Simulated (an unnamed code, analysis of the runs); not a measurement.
# linear Nb chain: one bond drawn out, part 3 of 3

How fast does the current decay across a gap in a linear Nb chain?

unnamed code; DFT PBE, plane waves, PAW; relaxation of a chain's period (the session's first sound run).

So far, conductance of the junction (G₀): step 4 (transmission, stretch of the bond -0.2 Å, k-mesh 1×1×5) 5.73; step 7 (stretch of the bond 0.7 Å) 3.57; step 8 (stretch of the bond 1.2 Å) 1.84; step 9 (stretch of the bond 1.8 Å) 1.13; step 11 (stretch of the bond 2.5 Å, k-mesh 1×1×4) 0.688.

**12. Transmission between the leads, stretch of the bond 3.3 Å, k-mesh 1×1×4**

The bond is now opened by 3.3 Å, the other bonds kept.

The cell differs from the one that the last finished run ended in (c 30.098 → 30.898 Å).

Contents of input.yaml:

```yaml
crystal:
  lattice:
    - [7.5, 0.0, 0.0]
    - [0.0, 7.5, 0.0]
    - [0.0, 0.0, 30.8975327274]
  atoms:
    - { symbol: Nb, position: [0.5, 0.5, 0.0] }
    - { symbol: Nb, position: [0.5, 0.5, 0.074432946] }
    - { symbol: Nb, position: [0.5, 0.5, 0.148865893] }
    - { symbol: Nb, position: [0.5, 0.5, 0.223298839] }
    - { symbol: Nb, position: [0.5, 0.5, 0.297731785] }
    - { symbol: Nb, position: [0.5, 0.5, 0.372164731] }
    - { symbol: Nb, position: [0.5, 0.5, 0.553402322] }
    - { symbol: Nb, position: [0.5, 0.5, 0.627835269] }
    - { symbol: Nb, position: [0.5, 0.5, 0.702268215] }
    - { symbol: Nb, position: [0.5, 0.5, 0.776701161] }
    - { symbol: Nb, position: [0.5, 0.5, 0.851134107] }
    - { symbol: Nb, position: [0.5, 0.5, 0.925567054] }
kpoints:
  mp_grid: { grid: [1, 1, 4] }
scf:
  occupations: { method: fermi_dirac, width: 0.05 }
hamiltonian:
  xc: pbe
output:
  transmission:
    e_range: [-2, 2]
    de: 0.035
    kmesh: [1, 1]
    reduced_basis: true
    leads: [[11, 0]]
  dos: { projected: true, e_range: [-4, 3] }
  write_potential: true
  write_density: true
  volumetric_format: npy
```

Launch:

```sh
$ dft run input.yaml --threads 4 --pin off --max-ram 8192MiB --backend cpu --events-out ev --progress --plain --runs-dir out
```

Wall time 46 s (4 threads of Arm Neoverse V2, shared host); peak memory 2.6 GiB; 2.8 min of CPU time.

The transmission, one spin by energy, zero at the Fermi level:

energy (eV), transmission, one spin and a bar:
```
    -2.00      0.003 
    -1.90      0.003 
    -1.79      0.004 
    -1.69      0.005 
    -1.58      0.006 
    -1.48      0.012 
    -1.37      0.027 #
    -1.23      0.038 ##
    -1.12      0.051 ##
    -1.02      0.073 ###
    -0.92      0.098 ####
    -0.81      0.118 #####
    -0.70      0.130 ######
    -0.60      0.142 #######
    -0.49      0.156 #######
    -0.39      0.176 ########
    -0.28      0.199 #########
    -0.18      0.225 ##########
    -0.07      0.248 ############
    -0.01      0.262 ############
     0.07      0.273 #############
     0.17      0.288 #############
     0.28      0.303 ##############
     0.38      0.321 ###############
     0.48      0.341 ################
     0.59      0.364 #################
     0.69      0.390 ##################
     0.80      0.416 ###################
     0.91      0.443 #####################
     1.01      0.469 ######################
     1.11      0.493 #######################
     1.22      0.516 ########################
     1.36      0.543 #########################
     1.47      0.562 ##########################
     1.57      0.580 ###########################
     1.68      0.596 ############################
     1.78      0.612 #############################
     1.89      0.625 #############################
     1.99      0.641 ##############################
```

The conductance is 0.262 G₀, with 6 channels a spin open in the lead. The conductance is 0.38 times that of the last run that gave one. The lead's Hamiltonian steps by 17.4 meV, which the program lets pass, though it counts in the error estimate.

**13. The open system, stretch of the bond 4.2 Å, k-mesh 1×1×4**

The bond is now opened by 4.2 Å, the other bonds kept.

The cell differs from the one that the last finished run ended in (c 30.898 → 31.798 Å).

input.yaml, the sections that differ from step 12:

```yaml
crystal:
  lattice:
    - [7.5, 0.0, 0.0]
    - [0.0, 7.5, 0.0]
    - [0.0, 0.0, 31.7975327274]
  atoms:
    - { symbol: Nb, position: [0.5, 0.5, 0.0] }
    - { symbol: Nb, position: [0.5, 0.5, 0.07232619] }
    - { symbol: Nb, position: [0.5, 0.5, 0.14465238] }
    - { symbol: Nb, position: [0.5, 0.5, 0.21697857] }
    - { symbol: Nb, position: [0.5, 0.5, 0.28930476] }
    - { symbol: Nb, position: [0.5, 0.5, 0.36163095] }
    - { symbol: Nb, position: [0.5, 0.5, 0.56604286] }
    - { symbol: Nb, position: [0.5, 0.5, 0.63836905] }
    - { symbol: Nb, position: [0.5, 0.5, 0.71069524] }
    - { symbol: Nb, position: [0.5, 0.5, 0.78302143] }
    - { symbol: Nb, position: [0.5, 0.5, 0.85534762] }
    - { symbol: Nb, position: [0.5, 0.5, 0.92767381] }
# kpoints, scf, hamiltonian, output: as in step 12
```

Run time: 48 s. Hardware: 4 threads; peak memory 2.6 GiB; 2.9 min of CPU time.

The conductance is 0.0599 G₀, with 6 channels a spin open in the lead. The conductance is 0.23 times that of the last run that gave one. The lead's Hamiltonian steps by 16.8 meV, which the program lets pass, though it counts in the error estimate. The largest term of the program's error estimate is 6 %.

**14. Comparing the runs**

Times are for 4 threads of Arm Neoverse V2, shared host. Results by setting:

```
no.  stretch of the bond (Å)  conductance at 300 K (G₀)  time  memory (GiB)
  1                     -0.2                      5.730  41 s           2.3
  2                      0.3                      5.401  42 s           2.3
  3                      0.7                      3.566  43 s           2.4
  4                      1.2                      1.838  45 s           2.4
  5                      1.8                      1.128  46 s           2.5
  6                      2.5                     0.6878  46 s           2.5
  7                      3.3                     0.2620  46 s           2.6
  8                      4.2                    0.05986  48 s           2.6
```

The runs together. Transmission against energy, zero at the Fermi level:

```
energy (eV)  -0.2   0.3    1.2    1.8      3.3      4.2
    -2.0000  2.70  2.22  0.494  0.111  0.00271   2.9e-4
    -1.7550  2.75  2.42  0.684  0.169  0.00433   4.8e-4
    -1.5100  1.85  2.50   1.01  0.329  0.00910  0.00110
    -1.2650  3.59  3.12   1.16  0.648   0.0356  0.00523
    -0.9850  3.70  3.32   1.22  0.878   0.0812   0.0132
    -0.7400  3.75  3.43   1.29  0.943    0.127   0.0225
    -0.4950  3.78  3.51   1.37  0.970    0.156   0.0298
    -0.2500  5.57  5.08   1.57   1.05    0.208   0.0434
    -0.0050  5.73  5.41   1.86   1.13    0.262   0.0596
     0.2400  5.66  5.25   1.63   1.10    0.298   0.0735
     0.4850  5.61  5.11   1.53   1.09    0.341   0.0915
     0.7650  5.52  4.91   1.44   1.09    0.407    0.123
     1.0100  5.40  4.72   1.45   1.10    0.469    0.158
     1.2550  5.27  4.61   1.51   1.13    0.523    0.196
     1.5000  5.16  4.56   1.59   1.16    0.568    0.236
     1.7450  5.02  4.50   1.60   1.15    0.607    0.279
```

**15. Fit**

This step: exponential fit of the tunnelling conductance (analysis of the runs above).

A straight line through the logarithm tests for exponential decay.

The conductance of the junction by stretch of one bond:

```
stretch of one bond (Å)  conductance of the junction (G₀)
                  1.800                              1.13
                  2.500                             0.688
                  3.300                             0.262
                  4.200                            0.0599
```

Least-squares line through the logarithm of the conductance of the junction (ln values against stretch of one bond). The fit:

```
 slope  intercept  r.m.s. residual  points
-1.233      2.536           0.1841       4
```

By hand, from the two widest gaps: β = ln(0.262 / 0.0599) / 0.9 Å = 1.64 per Å. With G ∝ exp(−2κd), κ = 0.820 Å⁻¹, and a flat barrier of ħ²κ²/2m = 3.81 eV·Å² × κ² = 2.56 eV would give it.

**16. The same system on other settings**

This step: DFT PBE, plane waves, PAW; transmission of a junction in a chain; changed: output.transmission.e_range = [0, 2], output.transmission.de = 0.1 (unnamed code).

The atoms of the transmission run (1.2 Å) are kept and the input is varied, to see whether the result depends on it.

Contents of input.yaml:

```yaml
crystal:
  lattice:
    - [7.5, 0.0, 0.0]
    - [0.0, 7.5, 0.0]
    - [0.0, 0.0, 28.7975327274]
  atoms:
    - { symbol: Nb, position: [0.5, 0.5, 0.0] }
    - { symbol: Nb, position: [0.5, 0.5, 0.079860814] }
    - { symbol: Nb, position: [0.5, 0.5, 0.159721627] }
    - { symbol: Nb, position: [0.5, 0.5, 0.239582441] }
    - { symbol: Nb, position: [0.5, 0.5, 0.319443254] }
    - { symbol: Nb, position: [0.5, 0.5, 0.399304068] }
    - { symbol: Nb, position: [0.5, 0.5, 0.520835118] }
    - { symbol: Nb, position: [0.5, 0.5, 0.600695932] }
    - { symbol: Nb, position: [0.5, 0.5, 0.680556746] }
    - { symbol: Nb, position: [0.5, 0.5, 0.760417559] }
    - { symbol: Nb, position: [0.5, 0.5, 0.840278373] }
    - { symbol: Nb, position: [0.5, 0.5, 0.920139186] }
kpoints:
  mp_grid: { grid: [1, 1, 5] }
scf:
  occupations: { method: fermi_dirac, width: 0.05 }
hamiltonian:
  xc: pbe
output:
  transmission:
    e_range: [0, 2]
    de: 0.1
    kmesh: [1, 1]
    reduced_basis: true
    leads: [[11, 0]]
  dos: { projected: true, e_range: [-4, 3] }
  write_potential: true
  write_density: true
  volumetric_format: npy
```

Elapsed: 32 s, on 4 threads; peak memory 2.4 GiB; 1.8 min of CPU time.

This step gave:

```
energy at zero smearing                                      : -54574.2635 eV
transmission at the energy nearest the Fermi level, one spin : 1.859
step of the lead's Hamiltonian                               : 18.1 meV
```

Table of transmission, one spin by energy, zero at the Fermi level:

```
energy (eV)  transmission, one spin
      0.000                    1.86
      0.100                    1.77
      0.200                    1.66
      0.300                    1.60
      0.400                    1.56
      0.500                    1.52
      0.600                    1.48
      0.700                    1.45
      0.800                    1.44
      0.900                    1.44
      1.000                    1.45
      1.100                    1.47
      1.200                    1.50
      1.300                    1.53
      1.400                    1.56
      1.500                    1.59
      1.600                    1.61
      1.700                    1.61
      1.800                    1.58
      1.900                    1.54
      2.000                    1.90
```

It took 32 s against 45 s for the run it varies; the program gives no conductance for this window, step and temperature, so that result is lost.

The transmission at the energy nearest the Fermi level, one spin, channels at the energy nearest the Fermi level, one spin and step of the lead's Hamiltonian stay within 0.2 % plus 0.001 of the run it varies.

**17. What came out**

* conductance, bond stretched by -0.2 Å: 5.73 G₀
* conductance, bond stretched by 0.3 Å: 5.40 G₀
* conductance, bond stretched by 0.7 Å: 3.57 G₀
* conductance, bond stretched by 1.2 Å: 1.84 G₀
* conductance, bond stretched by 1.8 Å: 1.13 G₀
* conductance, bond stretched by 2.5 Å: 0.688 G₀
* conductance, bond stretched by 3.3 Å: 0.262 G₀
* conductance, bond stretched by 4.2 Å: 0.0599 G₀
* mean slope of −ln G over the 4 widest gaps: 1.23 per Å, one decade in 1.87 Å

**Reading.** The conductance falls from 5.73 G₀ to 0.0599 G₀ as the bond goes from -0.2 to 4.2 Å of stretch. The fit over the 4 widest gaps begins near contact or bends, so its slope of 1.23 per Å is a mean and no vacuum decay constant. The other bonds were kept at the relaxed length, so the jump to contact of a real chain is absent. Transport is coherent and elastic here: the atoms are frozen, so scattering by vibrations plays no part. A junction with open d shells ran without spin, and none was tried there; atoms at the junction may want a moment. The lead's cell of one atom keeps the chain straight and evenly spaced; a zigzag or dimerised form may lie lower.

[Logs are printed without paths, hosts, clocks, repeated set-up lines and the standing remarks that a program may print on its own settings, such as how far it seeks lower states.]

[Hosts, paths, dates, database ids (printed as entryN), source tags and the programs' standing remarks are cut or masked in the printed files.]
